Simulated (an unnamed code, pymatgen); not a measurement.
## An unknown phase: cell and symmetry from its lines

Radiation: Cr Kα (mean) X-rays, λ = 2.291 Å. One phase. It contains Ag, Cl and Mg. Its calculated density is 3.52 g/cm³.

The pattern is calculated, not measured: kinematic powder X-ray diffraction, neutral independent atoms without anomalous dispersion, Lorentz-polarisation factor of an unpolarised beam without monochromator (pymatgen; isotropic B of 0.95 Å² (Ag), 1.34 Å² (Cl) and 1.65 Å² (Mg)). Listed are lines of intensity 0.1 or more between 10° and 90°.

```tsv
2θ (°)	I
27.462	20.0
39.229	74.0
48.552	100.0
56.684	73.1
64.115	10.1
71.102	27.5
84.346	43.8
```

**Task.** Index the lines, give the cell and say what the absences tell of the space group.

Take 1/d² = (2 sin θ/λ)² for each line. The values are whole multiples N of one number, 0.042939 Å⁻², so the metric is cubic with N = h² + k² + l².

| 2θ (°) | 1/d² (Å⁻²) | N | hkl | a = d√N (Å) |
| --- | --- | --- | --- | --- |
| 27.462 | 0.04294 | 1 | 100 | 4.8259 |
| 39.229 | 0.08588 | 2 | 110 | 4.8258 |
| 48.552 | 0.12882 | 3 | 111 | 4.8259 |
| 56.684 | 0.17176 | 4 | 200 | 4.8259 |
| 64.115 | 0.21470 | 5 | 210 | 4.8258 |
| 71.102 | 0.25763 | 6 | 211 | 4.8259 |
| 84.346 | 0.34351 | 8 | 220 | 4.8259 |

Cell: a = 4.8259 Å; volume 112.4 Å³.

In the true structure no condition holds for general hkl: the lattice is primitive. The space group sets no further condition on zones or rows. Absences alone leave P23, Pm-3, P432, P-43m and Pm-3m; intensities must choose among them.

The cell's mass is ρV/1.6605 = 239 u, which 1 × MgAgCl3 (238.53 u each) matches.

The structure behind the pattern is MgAgCl₃ in Pm-3m (no. 221):

| site | atom | x | y | z |
| --- | --- | --- | --- | --- |
| 1b | Ag | 1/2 | 1/2 | 1/2 |
| 3d | Cl | 0 | 0 | 1/2 |
| 1a | Mg | 0 | 0 | 0 |

The structure is made up (other elements in a known structure type) and was relaxed with DFT (PBEsol) in that symmetry; it need not be stable.

Measured cost of the runs behind these results (MgAgCl3), all on 4 threads of Intel Xeon Platinum 8559C (Emerald Rapids), shared host:

| program | run | level | atoms | k-mesh | cutoff | wall time |
| --- | --- | --- | --- | --- | --- | --- |
| pymatgen | X-ray powder pattern | – | – | – | – | 1.1 s |
| unnamed code | cell relaxation | PBEsol | 5 | 6×6×6 | 420 eV | 2.9 s |

[Logs are printed without paths, hosts, clocks, repeated set-up lines and the standing remarks that a program may print on its own settings, such as how far it seeks lower states.]

[A formula made up here can match a known compound.]
